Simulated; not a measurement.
# Hf(0001) + 1 layer Zr(0001) / 4.0 Å vacuum / Hf(0001) under bias, part 2 of 2

Wanted: I(V), the biased transmission and the potential profile of Hf(0001) + 1 layer Zr(0001) / 4.0 Å vacuum / Hf(0001).

unnamed code; plane-wave DFT, PBE, PAW files; density and current solved under bias between two reservoirs (Landauer), atoms on ideal sites; PAW set soft_1.

So far. Step 2 (Under bias): The biased cycles converged, and the potential of a lead differs from one period to the next by at most 134 meV, more than the few hundredths of an eV wanted.

### 4. The same junction, with changed settings

The run is repeated with changed settings as a check of sensitivity.

This step: plane-wave DFT, PBE, PAW files; density and current solved under bias between two reservoirs (Landauer), atoms on ideal sites; changed: output.current_voltage.kmesh = [12, 12], output.current_voltage.bias = [0.1, -0.6, -1.5]; PAW set soft_1.

Input file input.yaml:

```yaml
crystal:
  lattice:
    - [3.1967, 0.0, 0.0]
    - [-1.59835, 2.7684234083, 0.0]
    - [0.0, 0.0, 66.0999751343]
  atoms:
    - { symbol: Hf, position: [0.3333333333, 0.6666666667, 0.1059001911] }
    - { symbol: Hf, position: [0.6666666667, 0.3333333333, 0.1441589045] }
    - { symbol: Hf, position: [0.3333333333, 0.6666666667, 0.1824176178] }
    - { symbol: Hf, position: [0.6666666667, 0.3333333333, 0.2206763311] }
    - { symbol: Hf, position: [0.3333333333, 0.6666666667, 0.2589350445] }
    - { symbol: Hf, position: [0.6666666667, 0.3333333333, 0.2971937578] }
    - { symbol: Hf, position: [0.3333333333, 0.6666666667, 0.3354524711] }
    - { symbol: Hf, position: [0.6666666667, 0.3333333333, 0.3737111845] }
    - { symbol: Hf, position: [0.3333333333, 0.6666666667, 0.4119698978] }
    - { symbol: Hf, position: [0.6666666667, 0.3333333333, 0.4502286111] }
    - { symbol: Zr, position: [0.3333333333, 0.6666666667, 0.4892569939] }
    - { symbol: Hf, position: [0.3333333333, 0.6666666667, 0.5497713889] }
    - { symbol: Hf, position: [0.6666666667, 0.3333333333, 0.5880301022] }
    - { symbol: Hf, position: [0.3333333333, 0.6666666667, 0.6262888155] }
    - { symbol: Hf, position: [0.6666666667, 0.3333333333, 0.6645475289] }
    - { symbol: Hf, position: [0.3333333333, 0.6666666667, 0.7028062422] }
    - { symbol: Hf, position: [0.6666666667, 0.3333333333, 0.7410649555] }
    - { symbol: Hf, position: [0.3333333333, 0.6666666667, 0.7793236689] }
    - { symbol: Hf, position: [0.6666666667, 0.3333333333, 0.8175823822] }
    - { symbol: Hf, position: [0.3333333333, 0.6666666667, 0.8558410955] }
    - { symbol: Hf, position: [0.6666666667, 0.3333333333, 0.8940998089] }
kpoints:
  mp_grid: { grid: [7, 7, 1] }
hamiltonian:
  xc: pbe
  pseudopotentials: { kind: paw, paw: { folder: soft_1 } }
scf:
  occupations: { method: fermi_dirac, width: 0.1 }
  max_iter: 80
output:
  current_voltage:
    leads: [[4, 6], [15, 17]]
    bias: [0.1, -0.6, -1.5]
    kmesh: [12, 12]
    de: 0.036
    electrode_ends: [10, 11]
  write_potential: true
  write_density: true
  volumetric_format: npy
```

Run with:

```
$ dft run input.yaml --threads 4 --pin off --max-ram 15360MiB --backend cpu --events-out ev --progress --plain --runs-dir out
```

Numbers of over 12 decimals in the logs are rounded to 6 here.

The log of the run:

```text
[...]
Crystal: 21 atoms, lattice volume = 584.973 Å³
Basis set: ecut = 420 eV, 11585 PW (Γ)
Bands: 320, of which v1, the nominal top of the filled ones, is band 266 counted from 1 (265 counted from 0)
Symmetry: 6 space group operations
[...]
k-points: 8 of 49 (time reversal used)
[...]
SCF iter   1: F=—  HF=-318630.611463 eV  |F-HF|=—  |Δ(HF+E_count)|=         —  Δρ=3.69e-2  dr2=2.42e2  ethr=3.10e-3  ⟨swp⟩=6.9  Hψ=8217  notcnv=0  defer=49
[...]
SCF iter  14: F=-318625.162096 eV  HF=-318625.162096 eV  |F-HF|=3.49e-9  |Δ(HF+E_count)|=   1.00e-8  Δρ=8.77e-7  dr2=6.83e-9  ethr=1.88e-11  ⟨swp⟩=4.5  Hψ=7216  notcnv=0
SCF 1 converged in 14 iterations: F = -318625.162096 eV  dr2 = 6.83e-9
[...]
bias +0 V, iteration  1: dr2 1.82e-1 eV, mean Fermi level 13.6575 eV
bias +0 V, iteration  2: dr2 7.61e-3 eV, mean Fermi level 13.6573 eV
bias +0 V, iteration  3: dr2 1.45e-3 eV, mean Fermi level 13.6573 eV
bias +0 V, iteration  4: dr2 1.41e-4 eV, mean Fermi level 13.6582 eV
bias +0 V, iteration  5: dr2 1.07e-5 eV, mean Fermi level 13.6582 eV
bias +0 V, iteration  6: dr2 2.94e-7 eV, mean Fermi level 13.6583 eV
bias +0 V, iteration  7: dr2 1.07e-7 eV, mean Fermi level 13.6584 eV
bias +0 V, iteration  8: dr2 2.71e-8 eV, mean Fermi level 13.6584 eV
bias +0.1 V, iteration  1: dr2 1.36e1 eV, mean Fermi level 13.6536 eV
bias +0.1 V, iteration  2: dr2 7.20e-1 eV, mean Fermi level 13.6559 eV
bias +0.1 V, iteration  3: dr2 1.11e-2 eV, mean Fermi level 13.6563 eV
bias +0.1 V, iteration  4: dr2 3.57e-5 eV, mean Fermi level 13.6563 eV
bias +0.1 V, iteration  5: dr2 3.51e-6 eV, mean Fermi level 13.6563 eV
bias +0.1 V, iteration  6: dr2 3.41e-7 eV, mean Fermi level 13.6563 eV
bias +0.1 V, iteration  7: dr2 1.58e-7 eV, mean Fermi level 13.6563 eV
bias +0.1 V, iteration  8: dr2 1.20e-8 eV, mean Fermi level 13.6563 eV
bias -0.6 V, iteration  1: dr2 2.36e2 eV, mean Fermi level 13.6442 eV
bias -0.6 V, iteration  2: dr2 2.33e1 eV, mean Fermi level 13.6714 eV
bias -0.6 V, iteration  3: dr2 4.01e0 eV, mean Fermi level 13.6748 eV
bias -0.6 V, iteration  4: dr2 4.36e-2 eV, mean Fermi level 13.6744 eV
bias -0.6 V, iteration  5: dr2 2.20e-3 eV, mean Fermi level 13.6751 eV
bias -0.6 V, iteration  6: dr2 1.43e-3 eV, mean Fermi level 13.6749 eV
bias -0.6 V, iteration  7: dr2 1.09e-4 eV, mean Fermi level 13.6752 eV
bias -0.6 V, iteration  8: dr2 2.43e-5 eV, mean Fermi level 13.6752 eV
bias -0.6 V, iteration  9: dr2 5.96e-6 eV, mean Fermi level 13.6753 eV
bias -0.6 V, iteration 10: dr2 1.05e-6 eV, mean Fermi level 13.6753 eV
bias -0.6 V, iteration 11: dr2 1.94e-7 eV, mean Fermi level 13.6753 eV
bias -0.6 V, iteration 12: dr2 2.08e-8 eV, mean Fermi level 13.6753 eV
bias -1.5 V, iteration  1: dr2 1.56e2 eV, mean Fermi level 13.6412 eV
bias -1.5 V, iteration  2: dr2 2.84e1 eV, mean Fermi level 13.6597 eV
bias -1.5 V, iteration  3: dr2 6.89e0 eV, mean Fermi level 13.6684 eV
bias -1.5 V, iteration  4: dr2 8.87e-1 eV, mean Fermi level 13.6647 eV
bias -1.5 V, iteration  5: dr2 4.58e-2 eV, mean Fermi level 13.6663 eV
bias -1.5 V, iteration  6: dr2 7.49e-3 eV, mean Fermi level 13.6648 eV
bias -1.5 V, iteration  7: dr2 8.33e-4 eV, mean Fermi level 13.6653 eV
bias -1.5 V, iteration  8: dr2 3.27e-4 eV, mean Fermi level 13.6650 eV
bias -1.5 V, iteration  9: dr2 1.32e-5 eV, mean Fermi level 13.6651 eV
bias -1.5 V, iteration 10: dr2 4.55e-6 eV, mean Fermi level 13.6651 eV
bias -1.5 V, iteration 11: dr2 1.20e-6 eV, mean Fermi level 13.6651 eV
bias -1.5 V, iteration 12: dr2 5.94e-7 eV, mean Fermi level 13.6651 eV
bias -1.5 V, iteration 13: dr2 1.35e-7 eV, mean Fermi level 13.6651 eV
bias -1.5 V, iteration 14: dr2 3.42e-8 eV, mean Fermi level 13.6651 eV
transmission: 74 of 703 steps passed
transmission: 141 of 703 steps passed
[...]
transmission: 703 of 703 steps passed
[...]
SCF converged after 14 iterations
Free energy (F): -318625.162096 eV
[...]
Internal energy: -318624.445526 eV  (E = F + TS)
E sigma→0 (E₀):  -318624.803811 eV
Entropy (-TS):   -0.716570 eV (-34.122 meV/atom)
Fermi energy:    13.664035 eV
[...]
--- Band table (eV; the first three rows and the last of 8) ---
  k-point 0: bands = [... 262 lower, 14.5715, 14.5943, 14.6359, 14.6359, 14.6375, 14.6375, 14.6434, 14.6462, ... 50 higher]
  k-point 1: bands = [... 262 lower, 13.9173, 13.9646, 14.0088, 14.0935, 14.1021, 14.1425, 14.2170, 14.2951, ... 50 higher]
  k-point 2: bands = [... 262 lower, 13.1482, 13.1690, 13.3150, 13.5659, 13.5661, 13.9152, 13.9668, 14.0472, ... 50 higher]
  k-point 7: bands = [... 262 lower, 12.8373, 12.9739, 13.2331, 13.2961, 13.3163, 13.3919, 13.4482, 13.4788, ... 50 higher]
--- Current–voltage curve ---
[...]
electrodes : end at 32.34 and 36.34 Å
  density    : 396 bands, filled at a thermal energy of 1.000e-1 eV; current at 300 K
[...]
-0.6    -2.2472e-6          -1.6168e-6           -2.2644e-6       1.6947e-8     -0.493           4.34e-3           73.1   12
      -1.5    -1.1637e-5          -1.5333e-5           -1.1623e-5       8.8540e-8     -1.177           6.72e-3          148.7   14
  At 0 V the conductance is 1.1285e-5 S, 1.2752e14 S/m².
```

The job ended after 25 min (4 threads of Arm Neoverse V2, shared host; peak memory 5.1 GiB; 90 min of CPU time).

Residual by cycle:

cycle, log10 residual and a bar from the least value:
```
        1        2.4 #############################
        2        2.7 ##############################
        3        0.8 #########################
        5       -1.4 ###################
        6       -1.1 ####################
        7       -2.0 #################
        8       -2.8 ###############
        9       -3.5 #############
       10       -4.4 ##########
       12       -6.3 #####
       13       -7.0 ###
       14       -8.2
```

The run finished with changed settings (output.current_voltage.kmesh = [12, 12] and output.current_voltage.bias = [0.1, -0.6, -1.5]); it serves as a test.

The two runs compared:

```csv
quantity,this run,sound run,difference
conductance at 0 V (S/m²),1.275e14,1.323e14,-4.7e12
conductance at 0 V per cell (G₀),0.14565,0.15106,-0.00541
"I/V at the lowest positive bias, per cell (G₀)",0.11542,0.064484,0.0509
```

One result that differs is the I/V at the lowest positive bias, per cell, 0.115 G₀ against 0.0645 G₀.

### 5. What came out

- conductance at 0 V: 1.3e14 S/m²
- current density at -1 V: -5.82e13 A/m²
- current density at -0.5 V: -2.98e13 A/m²
- current density at 0.5 V: 2.82e13 A/m²
- current density at 1 V: 5.52e13 A/m²
- voltage drop at 1 V: 0.814 V

What this shows: The junction passes 5.5e13 A/m² at 1 V and has a conductance of 1.3e14 S/m² at 0 V. With 0.15 G0 per surface cell the junction lies between tunnelling and contact. 81.4 % of the bias falls between the cuts in the two leads at 1 V, the rest at the reservoirs. From 0.5 to 1 V in size, I/V changes by a factor of 0.98 on the positive branch (near linear) and 0.98 on the negative one (near linear). The conductance at 0 V is 2.3 times I/V at 0.5 V: the 0 V transmission averaged over ±0.25 eV is 0.15; the step from there to 0.064 is the change of the transmission under bias. The leads' potential fails to repeat by up to 134 meV, more than the few hundredths of an eV wanted. On every other k-point the current differs by up to 49 % (at -1 V), so the mesh isn't converged. Spin-orbit coupling is left out, which matters for Hf. Zr(0001) is compressed by 1.1 % in plane to fit Hf(0001).

[Logs are printed without paths, hosts, clocks, repeated set-up lines and the standing remarks that a program may print on its own settings, such as how far it seeks lower states.]

[Hosts, paths, dates, database ids (printed as entryN), source tags and the programs' standing remarks are cut or masked in the printed files.]
